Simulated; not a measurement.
# Simulated STM of Pt(110) with every third atom of each close-packed row removed

What would an STM show on Pt(110) with every third atom of each close-packed row removed at several biases?

Calculated with an electronic-structure code; plane-wave DFT, PBE-D3(BJ), built-in PAW, in the first sound run; inputs show where later runs differ.

## Step 1: Starting point

The cell holds 14 atoms: 14 Pt. Its edges and angles: a = 3.920 Å, b = 8.316 Å, c = 22.544 Å, α = 90.0°, β = 90.0°, γ = 90.0°. Vacuum lies along c.

Coordinates:

```cif
data_structure
_symmetry_space_group_name_H-M 'P 1'
_symmetry_Int_Tables_number 1
_cell_length_a 3.9200
_cell_length_b 8.3156
_cell_length_c 22.5437
_cell_angle_alpha 90.000
_cell_angle_beta 90.000
_cell_angle_gamma 90.000
_cell_volume 734.86
loop_
_atom_site_label
_atom_site_type_symbol
_atom_site_fract_x
_atom_site_fract_y
_atom_site_fract_z
_atom_site_occupancy
Pt1 Pt 0.00000 0.00000 0.37705 1
Pt2 Pt 0.00000 0.33333 0.37705 1
Pt3 Pt 0.00000 0.66667 0.37705 1
Pt4 Pt 0.50000 0.16667 0.43852 1
Pt5 Pt 0.50000 0.50000 0.43852 1
Pt6 Pt 0.50000 0.83333 0.43852 1
Pt7 Pt 0.00000 0.00000 0.50000 1
Pt8 Pt 0.00000 0.33333 0.50000 1
Pt9 Pt 0.00000 0.66667 0.50000 1
Pt10 Pt 0.50000 0.16667 0.56148 1
Pt11 Pt 0.50000 0.50000 0.56148 1
Pt12 Pt 0.50000 0.83333 0.56148 1
Pt13 Pt 0.00000 0.00000 0.62295 1
Pt14 Pt 0.00000 0.33333 0.62295 1
```

## Step 2: Relaxation

The structure is relaxed first, because levels and dipoles at a surface follow the positions of the outer atoms.

Contents of input.yaml:

```yaml
crystal:
  lattice:
    - [3.92, 0.0, 0.0]
    - [0.0, 8.3155757468, 0.0]
    - [0.0, 0.0, 22.5437171645]
  atoms:
    - { symbol: Pt, position: [0.0, 0.0, 0.3770451846] }
    - { symbol: Pt, position: [0.0, 0.33333333, 0.3770451846] }
    - { symbol: Pt, position: [0.0, 0.66666667, 0.3770451846] }
    - { symbol: Pt, position: [0.5, 0.16666667, 0.4385225923] }
    - { symbol: Pt, position: [0.5, 0.5, 0.4385225923] }
    - { symbol: Pt, position: [0.5, 0.83333333, 0.4385225923] }
    - { symbol: Pt, position: [0.0, 0.0, 0.5] }
    - { symbol: Pt, position: [0.0, 0.33333333, 0.5] }
    - { symbol: Pt, position: [0.0, 0.66666667, 0.5] }
    - { symbol: Pt, position: [0.5, 0.16666667, 0.5614774077] }
    - { symbol: Pt, position: [0.5, 0.5, 0.5614774077] }
    - { symbol: Pt, position: [0.5, 0.83333333, 0.5614774077] }
    - { symbol: Pt, position: [0.0, 0.0, 0.6229548154] }
    - { symbol: Pt, position: [0.0, 0.33333333, 0.6229548154] }
kpoints:
  mp_grid: { grid: [7, 4, 1] }
hamiltonian:
  xc: pbe
  dispersion: d3bj
scf:
  occupations: { method: fermi_dirac, width: 0.1 }
  convergence: { dr2_threshold: 1.0e-08 }
efield:
  axis: 3
  dipole_correction: true
  ramp_position: 0.97
  ramp_width: 0.06
relax:
  f_tol: 0.015
  max_steps: 90
  constraints: [{ sites: [0, 1, 2, 3, 4, 5] }]
output:
  write_potential: true
  write_density: true
  volumetric_format: npy
```

Started as:

```console
$ dft run input.yaml --threads 4 --pin off --max-ram 6144MiB --backend cpu --events-out ev --progress --plain --runs-dir out
```

Numbers of over 12 decimals in the logs are rounded to 6 here.

Output:

```text
Engine: dft, aarch64-unknown-linux-gnu
Pseudopotentials: kind: paw
Pseudopotential: Pt, paw, valence charge 18, recommended cutoff 420 eV (normal), Pt.paw
Functional definition: PBE
  parameter kappa = 0.804
  parameter beta = 0.066725
  exchange = pbe_x(kappa = kappa, mu = beta*pi^2/3)
  correlation = pbe_c(beta = beta)
Crystal: 14 atoms, lattice volume = 734.859 Å³
Basis set: ecut = 420 eV, 14389 PW (Γ), exchange–correlation on 54×120×320 points (8 copies of the dense FFT grid, shifted against one another)
Bands: 152, of which v1, the nominal top of the filled ones, is band 126 counted from 1 (125 counted from 0)
Symmetry: 4 space group operations
Space group: Pmm2 (ITA 25), of the structure as read, at distance tolerance 9.0e-5 Å
k-points: 12 of 28
Non-local potential: Pt, projectors of the file, l = 0: 3, l = 1: 2, l = 2: 2, l = 3: 1
PAW form: soft (Blöchl's): semilocal exchange-correlation on the pseudo side does not see the compensation charge
PAW one-centre angular grid: Pt, 590 points (default); XC on 64 Gauss nodes
Initial density: superposition of atomic densities (neutral atoms: chi_scale 0, normalization atom), corrected by the library's trained network
Initial wavefunctions: pseudopotential atomic-orbital guess
Functional: x = pbe(κ = 0.804, μ = 0.219515), c = pbe(β = 0.066725)
SCF iter   1: F=—  HF=-175321.135342 eV  |F-HF|=—  |Δ(HF+E_count)|=         —  Δρ=6.41e-3  dr2=1.40e0  ethr=1.77e-3  p=0.018 e·Å  D=4.54e-3 V/Å  ΔV_dip=-0.10 eV  dr2_dipole=1.11e-1  V_vac-E_F(+/−)=4.93/5.04 eV  ⟨swp⟩=7.5  Hψ=7642  notcnv=0  defer=59
efield: sawtooth ramp at fractional position 0.9700 (set: `efield.ramp_position`, or a place that a band, a saddle search or an elastic batch's reference lends), width 0.0600; the density the first Hamiltonian is built on has a dipole p = 0.018 e·Å; the dipole correction subtracts the counter field D = 4.54e-3 V/Å, which shifts the + side's vacuum level by -0.10 eV against the − side's; the planar-averaged density in the ramp window peaks in size at 2.8e-6 e/Å³
preconditioner: auto → LDOS  [metal: Δε(μ)=0.023 eV  Ē_g=6.651 eV  σ=0.100 eV  W_gap=0.06  n_scr=160 (ndim 8)  ℏωp=16.2 eV  f_vac=0.631  D(μ)=25.86/eV (n_scr^D=210)  β→1.0]
SCF iter   2: F=—  HF=-175321.108982 eV  |F-HF|=—  |Δ(HF+E_count)|=   2.64e-2  Δρ=3.81e-3  dr2=1.70e-1  ethr=5.57e-4  p=0.026 e·Å  D=6.49e-3 V/Å  ΔV_dip=-0.15 eV  dr2_dipole=4.15e-3  V_vac-E_F(+/−)=5.10/5.24 eV  ⟨swp⟩=2.3  Hψ=2337  notcnv=0  defer=118
SCF iter   3: F=—  HF=-175321.103492 eV  |F-HF|=—  |Δ(HF+E_count)|=   5.49e-3  Δρ=1.83e-3  dr2=1.28e-1  ethr=6.76e-5  p=0.023 e·Å  D=5.70e-3 V/Å  ΔV_dip=-0.13 eV  dr2_dipole=1.01e-3  V_vac-E_F(+/−)=5.07/5.20 eV  ⟨swp⟩=2.1  Hψ=2844  notcnv=0  defer=118
SCF iter   4: F=—  HF=-175321.090976 eV  |F-HF|=—  |Δ(HF+E_count)|=   1.25e-2  Δρ=8.04e-4  dr2=8.15e-3  ethr=5.06e-5  p=0.026 e·Å  D=6.49e-3 V/Å  ΔV_dip=-0.15 eV  dr2_dipole=8.05e-5  V_vac-E_F(+/−)=5.12/5.26 eV  ⟨swp⟩=2.0  Hψ=2572  notcnv=0  defer=118
SCF iter   5: F=—  HF=-175321.091191 eV  |F-HF|=—  |Δ(HF+E_count)|=   2.15e-4  Δρ=3.26e-4  dr2=2.76e-3  ethr=3.23e-6  p=0.027 e·Å  D=6.66e-3 V/Å  ΔV_dip=-0.15 eV  dr2_dipole=8.27e-5  V_vac-E_F(+/−)=5.12/5.27 eV  ⟨swp⟩=2.7  Hψ=2620  notcnv=0  defer=118
SCF iter   6: F=—  HF=-175321.091193 eV  |F-HF|=—  |Δ(HF+E_count)|=   2.15e-6  Δρ=1.43e-4  dr2=3.76e-4  ethr=1.10e-6  p=0.028 e·Å  D=6.78e-3 V/Å  ΔV_dip=-0.15 eV  dr2_dipole=1.08e-5  V_vac-E_F(+/−)=5.12/5.27 eV  ⟨swp⟩=1.3  Hψ=1780  notcnv=0  defer=118
SCF iter   7: F=—  HF=-175321.091184 eV  |F-HF|=—  |Δ(HF+E_count)|=   9.39e-6  Δρ=6.97e-5  dr2=8.29e-5  ethr=1.49e-7  p=0.028 e·Å  D=6.80e-3 V/Å  ΔV_dip=-0.15 eV  dr2_dipole=9.18e-7  V_vac-E_F(+/−)=5.12/5.27 eV  ⟨swp⟩=2.0  Hψ=2540  notcnv=0  defer=118
SCF iter   8: F=—  HF=-175321.091189 eV  |F-HF|=—  |Δ(HF+E_count)|=   5.11e-6  Δρ=2.79e-5  dr2=1.15e-5  ethr=3.29e-8  p=0.028 e·Å  D=6.78e-3 V/Å  ΔV_dip=-0.15 eV  dr2_dipole=5.73e-8  V_vac-E_F(+/−)=5.12/5.27 eV  ⟨swp⟩=2.0  Hψ=2561  notcnv=0  defer=118
SCF iter   9: F=—  HF=-175321.090088 eV  |F-HF|=—  |Δ(HF+E_count)|=   1.10e-3  Δρ=1.11e-5  dr2=2.32e-6  ethr=4.55e-9  p=0.027 e·Å  D=6.76e-3 V/Å  ΔV_dip=-0.15 eV  dr2_dipole=5.77e-8  V_vac-E_F(+/−)=5.12/5.27 eV  ⟨swp⟩=2.0  Hψ=2718  notcnv=0  defer=117
SCF iter  10: F=—  HF=-175321.090088 eV  |F-HF|=—  |Δ(HF+E_count)|=   6.95e-7  Δρ=5.00e-6  dr2=3.86e-7  ethr=9.20e-10  p=0.027 e·Å  D=6.76e-3 V/Å  ΔV_dip=-0.15 eV  dr2_dipole=3.22e-9  V_vac-E_F(+/−)=5.12/5.27 eV  ⟨swp⟩=2.2  Hψ=2385  notcnv=0  defer=117
SCF iter  11: F=—  HF=-175321.090089 eV  |F-HF|=—  |Δ(HF+E_count)|=   2.14e-7  Δρ=2.44e-6  dr2=9.48e-8  ethr=1.53e-10  p=0.027 e·Å  D=6.76e-3 V/Å  ΔV_dip=-0.15 eV  dr2_dipole=2.20e-12  V_vac-E_F(+/−)=5.12/5.27 eV  ⟨swp⟩=2.0  Hψ=2547  notcnv=0  defer=117
SCF iter  12: F=—  HF=-175321.090089 eV  |F-HF|=—  |Δ(HF+E_count)|=   1.51e-7  Δρ=1.09e-6  dr2=1.86e-8  ethr=3.76e-11  p=0.027 e·Å  D=6.75e-3 V/Å  ΔV_dip=-0.15 eV  dr2_dipole=7.89e-10  V_vac-E_F(+/−)=5.12/5.27 eV  ⟨swp⟩=2.0  Hψ=2534  notcnv=0  defer=117
SCF iter  13: F=-175321.090089 eV  HF=-175321.090089 eV  |F-HF|=1.01e-8  |Δ(HF+E_count)|=   4.34e-8  Δρ=3.69e-7  dr2=2.58e-9  ethr=3.97e-12  p=0.027 e·Å  D=6.76e-3 V/Å  ΔV_dip=-0.15 eV  dr2_dipole=2.47e-10  V_vac-E_F(+/−)=5.12/5.27 eV  ⟨swp⟩=9.0  Hψ=11430  notcnv=0
SCF 1 converged in 13 iterations: F = -175321.090089 eV  dr2 = 2.58e-9
  greatest PAW one-centre occupation: 1.000 electrons in one spin orbital (limit 2), on the Pt atom at site 7 (counted from 0), in its partial waves of l = 0
relax step   1: F+E_penalty+E_count = -175321.09008874 eV  Δ(F+E_penalty+E_count) = +0.000e0 eV  max|allowed force component| = 1.161e0 eV/Å  Δτ_max = 0.0000 Å  (13 SCF iters, accepted)
Initial density: handed on by an earlier stage of this run
Initial wavefunctions: those handed on with the density
SCF iter   1: F=—  HF=-175321.708143 eV  |F-HF|=—  |Δ(HF+E_count)|=         —  Δρ=1.82e-2  dr2=8.91e0  ethr=3.10e-3  p=0.027 e·Å  D=6.76e-3 V/Å  ΔV_dip=-0.15 eV  dr2_dipole=2.00e0  V_vac-E_F(+/−)=5.07/5.23 eV  ⟨swp⟩=4.9  Hψ=4674  notcnv=0  defer=79
efield: sawtooth ramp at fractional position 0.9700 (set: `efield.ramp_position`, or a place that a band, a saddle search or an elastic batch's reference lends), width 0.0600; the density the first Hamiltonian is built on has a dipole p = 0.027 e·Å; the dipole correction subtracts the counter field D = 6.76e-3 V/Å, which shifts the + side's vacuum level by -0.15 eV against the − side's; the planar-averaged density in the ramp window peaks in size at 6.0e-7 e/Å³
[...]
SCF 3 converged in 11 iterations: F = -175321.518926 eV  dr2 = 3.05e-9
relax step   3: F+E_penalty+E_count = -175321.51892598 eV  Δ(F+E_penalty+E_count) = -9.971e-2 eV  max|allowed force component| = 1.158e-1 eV/Å  Δτ_max = 0.0419 Å  (11 SCF iters, accepted)
[...]
relax step   4: F+E_penalty+E_count = -175321.52057641 eV  Δ(F+E_penalty+E_count) = -1.650e-3 eV  max|allowed force component| = 3.169e-2 eV/Å  Δτ_max = 0.0177 Å  (10 SCF iters, accepted)
SCF iter   1: F=—  HF=-175321.521829 eV  |F-HF|=—  |Δ(HF+E_count)|=         —  Δρ=2.10e-4  dr2=4.21e-4  ethr=2.74e-6  p=0.021 e·Å  D=5.14e-3 V/Å  ΔV_dip=-0.12 eV  dr2_dipole=6.18e-5  V_vac-E_F(+/−)=5.11/5.23 eV  ⟨swp⟩=2.0  Hψ=3060  notcnv=0  defer=112
efield: sawtooth ramp at fractional position 0.9700 (set: `efield.ramp_position`, or a place that a band, a saddle search or an elastic batch's reference lends), width 0.0600; the density the first Hamiltonian is built on has a dipole p = 0.021 e·Å; the dipole correction subtracts the counter field D = 5.14e-3 V/Å, which shifts the + side's vacuum level by -0.12 eV against the − side's; the planar-averaged density in the ramp window peaks in size at 1.8e-6 e/Å³
preconditioner: auto → LDOS  [metal: Δε(μ)=0.005 eV  Ē_g=6.777 eV  σ=0.100 eV  W_gap=0.01  n_scr=160 (ndim 8)  ℏωp=16.2 eV  f_vac=0.633  D(μ)=24.36/eV (n_scr^D=196)  β→1.0]
SCF iter   2: F=—  HF=-175321.521826 eV  |F-HF|=—  |Δ(HF+E_count)|=   3.51e-6  Δρ=6.89e-5  dr2=4.81e-5  ethr=1.67e-7  p=0.021 e·Å  D=5.08e-3 V/Å  ΔV_dip=-0.11 eV  dr2_dipole=7.38e-7  V_vac-E_F(+/−)=5.11/5.23 eV  ⟨swp⟩=2.0  Hψ=2945  notcnv=0  defer=113
SCF iter   3: F=—  HF=-175321.521815 eV  |F-HF|=—  |Δ(HF+E_count)|=   1.14e-5  Δρ=4.30e-5  dr2=3.31e-5  ethr=1.91e-8  p=0.021 e·Å  D=5.11e-3 V/Å  ΔV_dip=-0.12 eV  dr2_dipole=3.00e-6  V_vac-E_F(+/−)=5.11/5.23 eV  ⟨swp⟩=2.0  Hψ=2846  notcnv=0  defer=113
SCF iter   4: F=—  HF=-175321.521829 eV  |F-HF|=—  |Δ(HF+E_count)|=   1.45e-5  Δρ=1.27e-5  dr2=2.17e-6  ethr=1.31e-8  p=0.021 e·Å  D=5.09e-3 V/Å  ΔV_dip=-0.11 eV  dr2_dipole=4.64e-8  V_vac-E_F(+/−)=5.11/5.23 eV  ⟨swp⟩=2.0  Hψ=2585  notcnv=0  defer=113
SCF iter   5: F=—  HF=-175321.520703 eV  |F-HF|=—  |Δ(HF+E_count)|=   1.13e-3  Δρ=5.65e-6  dr2=6.18e-7  ethr=8.59e-10  p=0.021 e·Å  D=5.09e-3 V/Å  ΔV_dip=-0.11 eV  dr2_dipole=1.88e-9  V_vac-E_F(+/−)=5.11/5.23 eV  ⟨swp⟩=3.0  Hψ=3377  notcnv=0  defer=113
SCF iter   6: F=—  HF=-175321.520703 eV  |F-HF|=—  |Δ(HF+E_count)|=   2.13e-7  Δρ=1.75e-6  dr2=4.92e-8  ethr=2.45e-10  p=0.021 e·Å  D=5.08e-3 V/Å  ΔV_dip=-0.11 eV  dr2_dipole=1.43e-9  V_vac-E_F(+/−)=5.11/5.23 eV  ⟨swp⟩=2.0  Hψ=2468  notcnv=0  defer=113
SCF iter   7: F=-175321.520703 eV  HF=-175321.520703 eV  |F-HF|=2.05e-8  |Δ(HF+E_count)|=   5.36e-8  Δρ=6.68e-7  dr2=8.95e-9  ethr=3.97e-12  p=0.021 e·Å  D=5.08e-3 V/Å  ΔV_dip=-0.11 eV  dr2_dipole=5.79e-10  V_vac-E_F(+/−)=5.11/5.23 eV  ⟨swp⟩=9.6  Hψ=12347  notcnv=0
SCF 5 converged in 7 iterations: F = -175321.520703 eV  dr2 = 8.95e-9
relax step   5: F+E_penalty+E_count = -175321.52070341 eV  Δ(F+E_penalty+E_count) = -1.270e-4 eV  max|allowed force component| = 7.081e-3 eV/Å  Δτ_max = 0.0030 Å  (7 SCF iters, accepted)
NSCF: frozen V_eff on 12 k-points
the band table was solved once a step of the walk had ended and its energy, with any forces and stress, was formed, with the checks that follow a solve (9108 applications of the Hamiltonian). They found nothing against the state; the energy, forces and stress were not computed again (output.eigenvalues in the input reference)
WARN: The output density's exchange-correlation potential varies sharply where the density is thin. Do not read a vacuum level from v_tot or v_xc, or from such a field of the output density. On a cell that repeats whose density bears no net charge and no dipole along the vacuum's axis use v_es (v_loc + v_h of the components); under efield.dipole_correction with no amplitude use v_es + v_field, which holds any externa [...]
SCF converged after 7 iterations
Free energy (F): -175321.520703 eV
Harris-Foulkes:  -175321.520703 eV  (|F-HF|=2.05e-8)
Internal energy: -175320.731352 eV  (E = F + TS)
E sigma→0 (E₀):  -175321.126028 eV
Entropy (-TS):   -0.789351 eV (-56.382 meV/atom)
Fermi energy:    2.970004 eV
Dipole field:    D = 0.005067 V/Å  (p = 0.020577 e·Å, saw-weighted, corrected)
Work function:   Φ+ = 5.1131 eV   Φ− = 5.2273 eV
Levels:          The Fermi level and band energies are counted from a zero that moves with the ramp; work functions are not
--- Per-component energies (eV) ---
  E_band       = -6814.934249
  E_kinetic    = 8913.768418
  E_local      = -355219.273324  (includes V_loc(G=0)·N_el)
  E_nonlocal   = 2805.925516
  E_hartree    = 172474.273843
  E_xc         = -3651.097711
  E_vxc        = -4220.115410  (∫ρ·V_xc dr)
  E_paw        = -132358.850994  (= ΣΔE_a)
  E_vpaw       = -4044.019148  (= ΣTr[D̂ρ^β])
  E_aug_tail   = 0.002759  (compensation charges beyond the density's cutoff)
  E_efield     = 0.000052  (sawtooth field / dipole correction)
  E_vefield    = 0.242327  (∫n·V_field dr)
  E_ewald      = 131721.408805
  E_disp       = -6.888715  (pairwise vdW)
  E_smearing   = -0.789351  (= −TS)
  E_closure    = 0.000000  (closes the sum)
  Σ components = -175321.520703   (vs F -175321.520703, Δ=0.00e0)
--- Forces (eV/Å), atoms counted from 1 ---
  atom   1  Pt     0.00000000    -0.03133053     0.74001835
  atom   2  Pt     0.00000000     0.03133053     0.74001835
  atom   3  Pt     0.00000000     0.00000000     0.76228214
  atom   4  Pt     0.00000000     0.00000000    -1.00136033
  atom   5  Pt     0.00000000     0.48897320    -0.62227642
  atom   6  Pt     0.00000000    -0.48897320    -0.62227642
  atom   7  Pt     0.00000000     0.00708139    -0.00093220
  atom   8  Pt     0.00000000    -0.00708139    -0.00093220
  atom   9  Pt     0.00000000     0.00000000     0.00288088
  atom  10  Pt     0.00000000     0.00000000     0.00222471
  atom  11  Pt     0.00000000     0.00061071     0.00025622
  atom  12  Pt     0.00000000    -0.00061071     0.00025622
  atom  13  Pt     0.00000000    -0.00042526    -0.00009056
  atom  14  Pt     0.00000000     0.00042526    -0.00009056
  max |Σ_I F_I| component: 2.18e-5 eV/Å
--- Band table (eV; the first three rows and the last of 12) ---
  k-point 0: bands = [... 122 lower, 2.7245, 2.7510, 2.7521, 2.8687, 3.0933, 3.1354, 3.1901, 3.2341, ... 22 higher]
  k-point 1: bands = [... 122 lower, 2.7787, 2.8508, 2.8977, 3.0177, 3.1476, 3.1504, 3.1967, 3.5742, ... 22 higher]
  k-point 2: bands = [... 122 lower, 2.7556, 2.7909, 2.8678, 3.0776, 3.0790, 3.1044, 3.2643, 3.4388, ... 22 higher]
  k-point 11: bands = [... 122 lower, 2.6774, 2.7974, 3.0013, 3.0038, 3.1372, 3.2193, 3.3319, 3.4851, ... 22 higher]
--- Relaxed structure (5 steps of the walk, 5 accepted, 0 SCFs on fresh bases) ---
  F+E_penalty+E_count = -175321.52070341 eV   max|allowed force component| = 7.081e-3 eV/Å
  atoms:
    - { symbol: Pt, position: [0.0, 1.6666666697544893e-9, 0.3770451846] }
    - { symbol: Pt, position: [0.0, 0.333333, 0.3770451846] }
    - { symbol: Pt, position: [0.0, 0.666667, 0.3770451846] }
    - { symbol: Pt, position: [0.5, 0.166667, 0.4385225923] }
    - { symbol: Pt, position: [0.5, 0.500000, 0.4385225923] }
    - { symbol: Pt, position: [0.5, 0.833333, 0.4385225923] }
    - { symbol: Pt, position: [0, -0.00269898, 0.498337] }
    - { symbol: Pt, position: [0, 0.336032, 0.498337] }
    - { symbol: Pt, position: [0.0, 0.666667, 0.506714] }
    - { symbol: Pt, position: [0.5, 0.166667, 0.563947] }
    - { symbol: Pt, position: [0.5, 0.507835, 0.568118] }
    - { symbol: Pt, position: [0.5, 0.825499, 0.568118] }
    - { symbol: Pt, position: [0, -0.00221693, 0.615958] }
    - { symbol: Pt, position: [0.0, 0.335550, 0.615958] }
```

Wall time 3.1 min (4 threads of Arm Neoverse V2, shared host); peak memory 2.5 GiB; 12 min of CPU time.

Step by step:

```csv
step,energy less that of the first step (eV),largest force component (eV/Å)
1,0.0000,1.1611
2,-0.3291,0.9957
3,-0.4288,0.1158
4,-0.4305,0.0317
5,-0.4306,0.0071
```

Forces are held to the 4 operations that the run works with; a distortion that breaks them can't arise in this run.

The atoms that moved most (Å):

```csv
atom,dx,dy,dz,length
Pt11,0.000,0.065,0.150,0.163
Pt12,0.000,-0.065,0.150,0.163
Pt14,0.000,0.018,-0.158,0.159
Pt13,0.000,-0.018,-0.158,0.159
Pt9,0.000,0.000,0.151,0.151
Pt10,0.000,0.000,0.056,0.056
Pt8,0.000,0.022,-0.037,0.044
Pt7,0.000,-0.022,-0.037,0.044
```

This step gave:

* energy at zero smearing: -175321.1260 eV
* work function, upper face: 5.113 eV
* work function, lower face: 5.227 eV
* dipole along the normal: 0.02058 e·Å
* step between the vacuum levels: -0.1142 eV

The relaxation took 5 steps and lowered the energy by 0.43 eV; the largest force on the free atoms ends at 0.0071 eV/Å.

The work function of the upper face is 5.11 eV.

[end of part 1 of 3]

[Logs are printed without paths, hosts, clocks, repeated set-up lines and the standing remarks that a program may print on its own settings, such as how far it seeks lower states.]

[Hosts, paths, dates, database ids (printed as entryN), source tags and the programs' standing remarks are cut or masked in the printed files.]
